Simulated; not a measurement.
**What do other settings change for Ge(111)/CdS(10-10) interface (64 atoms)?**

The cell holds 64 atoms: 32 Ge, 16 Cd and 16 S. Cell: a = 13.859 Å, b = 8.002 Å, c = 12.840 Å, α = 90.0°, β = 90.0°, γ = 90.0°. It derives from Ge and CdS. Diamond-structure Ge(111), 2 repeat layers, 8 surface cells, strained -0.00 and -0.00 %; wurtzite CdS(10-10), 2 layers, 4 cells, +3.21 and -3.27 %; outer planes 2.28 Å apart and 1.7 Å at the second interface of the periodic stack; not relaxed, displaced by a Gaussian of 0.02 Å. Regions: Ge, 32 atoms (32 Ge); CdS, 32 atoms (16 Cd and 16 S).

Geometry: as built.

Reference run: Kohn-Sham DFT, PBE, PAW (set soft_2), plane waves, cutoff 420 eV, k-mesh 1×2×1, fermi-dirac smearing of 0.025 eV.

```
r.m.s. force component                           : 0.5653 eV/Å
pressure                                         : 7.72 GPa
spacing of highest filled and lowest empty level : 0.124 eV
SCF cycles                                       : 8
time                                             : 78 s on 4 threads of Arm Neoverse V2, shared host
```

Variants, in no order:
A. support functions medium
B. kpoints.mp_grid.grid = [1, 3, 1]
C. Γ point alone
D. functional PBEsol

Q: Order the variants from the smallest to the largest r.m.s. change of the forces.

A, D, B, C.

```
                            variant  Δ force, r.m.s. (meV/Å)  share of r.m.s. force (%)
        A. support functions medium                    0.361                     0.0639
               D. functional PBEsol                     40.0                       7.08
B. kpoints.mp_grid.grid = [1, 3, 1]                     61.7                       10.9
                   C. Γ point alone                      179                       31.6
```

[Logs are printed without paths, hosts, clocks, repeated set-up lines and the standing remarks that a program may print on its own settings, such as how far it seeks lower states.]

[Hosts, paths, dates, database ids (printed as entryN), source tags and the programs' standing remarks are cut or masked in the printed files.]
